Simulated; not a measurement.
## One crystal, many levels of theory: WSSe/WSSe (bilayer of trigonal-prismatic sheets)

What gap does each level of theory give for WSSe/WSSe (bilayer of trigonal-prismatic sheets), and in what time?

Main program and level: unnamed code; density functionals, hybrids and G0W0, plane waves, PAW.

Most raw output is cut from this account.

## (1) Starting point

The cell holds 6 atoms: 2 W, 2 S and 2 Se. Cell: a = 3.221 Å, b = 3.221 Å, c = 42.000 Å, α = 90.0°, β = 90.0°, γ = 120.0°. Regions: layer 1 (WSSe), 3 atoms (1 W, 1 S and 1 Se); layer 2 (WSSe), 3 atoms (1 W, 1 S and 1 Se). Vacuum lies along c.

The structure was relaxed with PBE-D3(BJ). At the settings of the band run the largest force is still 0.13 eV/Å. The runs that relaxed it are not among those shown. Spin-orbit coupling is left out unless a step names it. The Coulomb interaction is cut off across the vacuum.

The logs state that the PAW files were generated under PBE.

## (2) PBE on the 9×9×1 mesh

Levels along a band path and on the mesh show where this functional puts the band edges.

This step: DFT, PBE, plane waves, PAW; PAW set soft_1.

input.yaml

```yaml
crystal:
  lattice:
    - [3.2206150645, 0.0, 0.0]
    - [-1.6103075322, 2.7891344616, 0.0]
    - [0.0, 0.0, 42.0]
  atoms:
    - { symbol: W, position: [0.3333333333, 0.6666666667, 0.4291221731] }
    - { symbol: S, position: [0.6666666667, 0.3333333333, 0.465782049] }
    - { symbol: Se, position: [0.6666666667, 0.3333333333, 0.3882257129] }
    - { symbol: W, position: [0.0, 0.0, 0.5708609256] }
    - { symbol: S, position: [0.3333333333, 0.6666666667, 0.534226794] }
    - { symbol: Se, position: [0.3333333333, 0.6666666667, 0.6117742871] }
  periodic: [true, true, false]
kpoints:
  mp_grid: { grid: [9, 9, 1] }
  band_path:
    path:
      - [0, 0, 0]
      - [0.5, 0, 0]
      - [0.3333333333333, 0.3333333333333, 0]
      - [0, 0, 0]
    npoints: 10
hamiltonian:
  xc: pbe
  pseudopotentials: { kind: paw, paw: { folder: soft_1 } }
scf:
  occupations: { method: fermi_dirac, width: 0.02 }
  n_extra_bands: 6
output:
  eigenvalues: true
  forces: true
  stress: true
  write_density: true
  write_potential: true
  elf: true
  volumetric_format: npy
```

Command:

```
> dft run input.yaml --threads 4 --pin off --max-ram 17510MiB --backend cpu --events-out ev --progress --plain --runs-dir out
```

It took 15 s on 4 threads of Arm Neoverse V1, shared host; peak memory 0.9 GiB; 59 s of CPU time.

This step gave:

```yaml
filled_bands: 36
gap: 1.024 eV
valence_top_at: Γ
conduction_bottom_at: k = (0.167, 0.167, 0.000)
least_direct_gap: 1.718 eV
cell_height: 42 Å
thickness_between_outer_atoms: 9.389 Å
ionisation_potential_top_face: 4.443 eV
electron_affinity_top_face: 3.418 eV
```

Over mesh and path the gap is 1.024 eV, from k = Γ to k = (0.167, 0.167, 0.000). The least direct gap found is 1.718 eV, at k = (0.333, 0.333, 0.000). On the 9×9×1 mesh alone the same run gives 1.107 eV, so that mesh misses an edge of PBE: 1.107 − 1.024 = +0.083 eV. The program's warnings for this run: xc potential rough in thin density.

## (3) PBE+SOC on the 9×9×1 mesh

This run has two-component orbitals with spin-orbit coupling.

This step: DFT, PBE with spin-orbit coupling, plane waves, PAW; PAW set soft_1.

Edit input.yaml of step 2 so:

```diff
@@ -17,13 +17,16 @@
     path:
-      - [0, 0, 0]
-      - [0.5, 0, 0]
-      - [0.3333333333333, 0.3333333333333, 0]
-      - [0, 0, 0]
-    npoints: 10
+      - [0.0, 0.0, 0.0]
+      - [0.5, 0.0, 0.0]
+      - [0.3333333333, 0.3333333333, 0.0]
+      - [0.1666666667, 0.1666666667, 0.0]
+    npoints: 1
 hamiltonian:
   xc: pbe
-  pseudopotentials: { kind: paw, paw: { folder: soft_1 } }
+  pseudopotentials: { kind: paw_fr, paw: { folder: soft_1 } }
 scf:
   occupations: { method: fermi_dirac, width: 0.02 }
-  n_extra_bands: 6
+  n_extra_bands: 12
+magnetization:
+  noncollinear: true
+  spin_orbit: true
 output:
@@ -32,5 +35 @@
   stress: true
-  write_density: true
-  write_potential: true
-  elf: true
-  volumetric_format: npy
```

Elapsed: 66 s, on 4 threads; peak memory 2.6 GiB.

This step gave:

```
gap                             : 0.9110 eV
valence top at                  : Γ
conduction bottom at            : k = (0.167, 0.167, 0.000)
least direct gap                : 1.447 eV
cell height                     : 42 Å
thickness between outer atoms   : 9.389 Å
ionisation potential (top face) : 4.419 eV
electron affinity (top face)    : 3.508 eV
```

Over mesh and listed points the gap is 0.911 eV, from k = Γ to k = (0.167, 0.167, 0.000). The least direct gap found is 1.447 eV, at k = (0.333, 0.333, 0.000). On the 9×9×1 mesh alone the same run gives 0.993 eV, so that mesh misses an edge of PBE+SOC: 0.993 − 0.911 = +0.082 eV. PBE+SOC against PBE: 0.911 − 1.024 = −0.113 eV, with the same mesh, set of files (read in its fully relativistic form for the spin-orbit run) and cutoff, and both edges at the same k points. The spin-orbit run sees mesh and listed points alone, so its gap is an upper bound: the coupling can move an edge off these points, the more so as this crystal has no centre of inversion, and the change over the zone, its sign included where it is small, is not known.

## (4) HSE06 on the 6×6×1 mesh

HSE06 mixes in a quarter of exact exchange at short range.

This step: DFT, HSE06, plane waves, PAW; PAW set soft_1.

Edit input.yaml of step 3 so:

```diff
@@ -14,3 +14,3 @@
 kpoints:
-  mp_grid: { grid: [9, 9, 1] }
+  mp_grid: { grid: [6, 6, 1] }
   band_path:
@@ -23,13 +23,12 @@
 hamiltonian:
-  xc: pbe
-  pseudopotentials: { kind: paw_fr, paw: { folder: soft_1 } }
+  xc: hse06
+  pseudopotentials: { kind: paw, paw: { folder: soft_1 } }
 scf:
-  occupations: { method: fermi_dirac, width: 0.02 }
-  n_extra_bands: 12
-magnetization:
-  noncollinear: true
-  spin_orbit: true
+  occupations: { method: fixed }
+  n_extra_bands: 6
 output:
   eigenvalues: true
-  forces: true
-  stress: true
+  write_density: true
+  write_potential: true
+  elf: true
+  volumetric_format: npy
```

Run time: 2.3 min. Hardware: 4 threads; peak memory 5.9 GiB.

Numbers from this step:

```yaml
gap: 1.560 eV
valence_top_at: Γ
conduction_bottom_at: k = (0.167, 0.167, 0.000)
least_direct_gap: 2.210 eV
ionisation_potential_top_face: 4.824 eV
electron_affinity_top_face: 3.264 eV
exact_exchange_fraction: 0.25
```

Over mesh and listed points the gap is 1.560 eV, from k = Γ to k = (0.167, 0.167, 0.000). The least direct gap found is 2.210 eV, at k = (0.333, 0.333, 0.000). HSE06 against PBE: 1.560 − 1.024 = +0.536 eV. The runs also differ in mesh (9×9×1 and 6×6×1), so how much of this comes from the functional alone is not known. The program's warnings for this run: xc potential rough in thin density.

## (5) G0W0@PBE, 6×6×1 mesh, 556 empty bands, screening to 75 eV, PAW set soft_1 files

G0W0 replaces the xc potential by a self-energy built once from the orbitals of the start. Levels are corrected in the window of bands that the input names, at points of the mesh.

This step: G0W0 on PBE, plane waves, PAW; PAW set soft_1.

Edit input.yaml of step 4 so:

```diff
@@ -15,11 +15,4 @@
   mp_grid: { grid: [6, 6, 1] }
-  band_path:
-    path:
-      - [0.0, 0.0, 0.0]
-      - [0.5, 0.0, 0.0]
-      - [0.3333333333, 0.3333333333, 0.0]
-      - [0.1666666667, 0.1666666667, 0.0]
-    npoints: 1
 hamiltonian:
-  xc: hse06
+  xc: pbe
   pseudopotentials: { kind: paw, paw: { folder: soft_1 } }
@@ -27,8 +20,8 @@
   occupations: { method: fixed }
-  n_extra_bands: 6
-output:
-  eigenvalues: true
-  write_density: true
-  write_potential: true
-  elf: true
-  volumetric_format: npy
+  convergence: { dr2_threshold: 1.0e-10 }
+gw:
+  n_empty_bands: 556
+  ecut_chi: 75.0
+  qp_bands: [v2, c2]
+  qp_kpoints: band_edges
+  screening: { model: contour_deformation }
```

Elapsed: 11 min, on 4 threads; peak memory 7 GiB; 43 min of CPU time.

This step gave:

```
bands summed                                    : 592
plane waves in the screening matrix             : 539
G0W0 gap over the corrected points              : 1.498 eV
k of the valence top                            : 0, 0, 0
k of the conduction bottom                      : 0.1667, 0.1667, 0
starting gap on the mesh                        : 1.026 eV
Z at the valence top                            : 0.7432
Z at the conduction bottom                      : 0.7504
least direct G0W0 gap over the corrected points : 2.340 eV
```

Over 5 of 7 irreducible mesh points the G0W0 gap is 1.498 eV, from k = Γ to k = (0.167, 0.167, 0.000). The PBE gap of this run on the mesh is 1.026 eV. The two states that bound the G0W0 gap lie that far apart at the start, so the correction of the gap is 1.498 − 1.026 = +0.472 eV.

## (6) The ladder

Each gap is the least one over the points named; times are wall times on shared hosts, not benchmarks. A G0W0 time includes the run's own self-consistent start. Runs with listed points see these and the mesh alone, so an edge that moves elsewhere is missed. Rows marked * are further runs, not shown as steps, whose inputs differ from the G0W0 step on the same start in the columns given; solver thresholds can differ too.

| level | mesh | files, cutoff | bands summed, screening | points | gap (eV) | valence top | conduction bottom | least direct gap (eV) | time |
| --- | --- | --- | --- | --- | --- | --- | --- | --- | --- |
| PBE | 9×9×1 | soft_1 PAW, 420 eV | - | mesh and path | 1.024 | Γ | (0.167, 0.167, 0.000) | 1.718 | 15 s |
| PBE+SOC | 9×9×1 | soft_1 PAW, 420 eV | - | mesh and listed points | 0.911 | Γ | (0.167, 0.167, 0.000) | 1.447 | 66 s |
| HSE06 | 6×6×1 | soft_1 PAW, 420 eV | - | mesh and listed points | 1.560 | Γ | (0.167, 0.167, 0.000) | 2.210 | 2.3 min |
| G0W0@PBE* | 6×6×1 | soft_1 PAW, 420 eV | 260, 41 eV | 5 of 7 irreducible mesh points | 1.435 | Γ | (0.167, 0.167, 0.000) | 2.366 | 1.9 min |
| G0W0@PBE | 6×6×1 | soft_1 PAW, 420 eV | 592, 75 eV | 5 of 7 irreducible mesh points | 1.498 | Γ | (0.167, 0.167, 0.000) | 2.340 | 11 min |

## (7) What came out

| Property | Result |
| --- | --- |
| PBE, over mesh and path | 1.024 eV |
| PBE+SOC, over mesh and listed points | 0.911 eV |
| HSE06, over mesh and listed points | 1.560 eV |
| G0W0@PBE (592 bands, 6×6×1), over 5 of 7 irreducible mesh points | 1.498 eV |
| known limits | finite bands, screening cutoff and k mesh; no spin-orbit coupling in G0W0 |

What this shows: The rows run from 0.911 eV (PBE+SOC) to 1.560 eV (HSE06). They differ in mesh, bands and screening cutoff of G0W0 and the points over which the gap was sought as well as in level, so only pairs that share these are like for like. PBE+SOC against PBE: 0.911 − 1.024 = −0.113 eV, with the same mesh, set of files (read in its fully relativistic form for the spin-orbit run) and cutoff, and both edges at the same k points. The spin-orbit run sees mesh and listed points alone, so its gap is an upper bound: the coupling can move an edge off these points, the more so as this crystal has no centre of inversion, and the change over the zone, its sign included where it is small, is not known. G0W0@PBE (592 bands, 6×6×1) moves the gap of its own start on the mesh by 1.498 − 1.026 = +0.472 eV, between the same two levels. Both edges that PBE shows over mesh and path lie at k points where levels were corrected. Levels at other points were not corrected, so a lower G0W0 gap elsewhere in the zone is not ruled out. What spin-orbit coupling does to the G0W0 levels was not computed, so no sum with the G0W0 gap is formed. For G0W0@PBE: from 260 bands and 41 eV to 592 bands and 75 eV the gap moves by 1.498 − 1.435 = +0.063 eV; bands and screening cutoff rise together, so their parts are not told apart. Two runs can't test a law of convergence, so the limit is not known. The G0W0 runs are scalar-relativistic. No pair of G0W0 runs that differ in the mesh alone is shown (6×6×1 is a supercell whose nearest images lie 19 Å apart), so the error from the mesh is not known here. G0W0 is shown with one set of atomic data (soft_1 PAW), so the error from the files is not known here.

[Paths, hosts, dates, memory and timing lines, banners, echoed tables and standing remarks are left out of the program output.]

[Logs are printed without paths, hosts, clocks, repeated set-up lines and the standing remarks that a program may print on its own settings, such as how far it seeks lower states.]

[Runs of the session that timed out or met a known fault of the program may be left out.]

[Cells called generated may have been cut or substituted from an entry of the Crystallography Open Database or the Materials Project.]

[Hosts, paths, dates, database ids (printed as entryN), source tags and the programs' standing remarks are cut or masked in the printed files.]
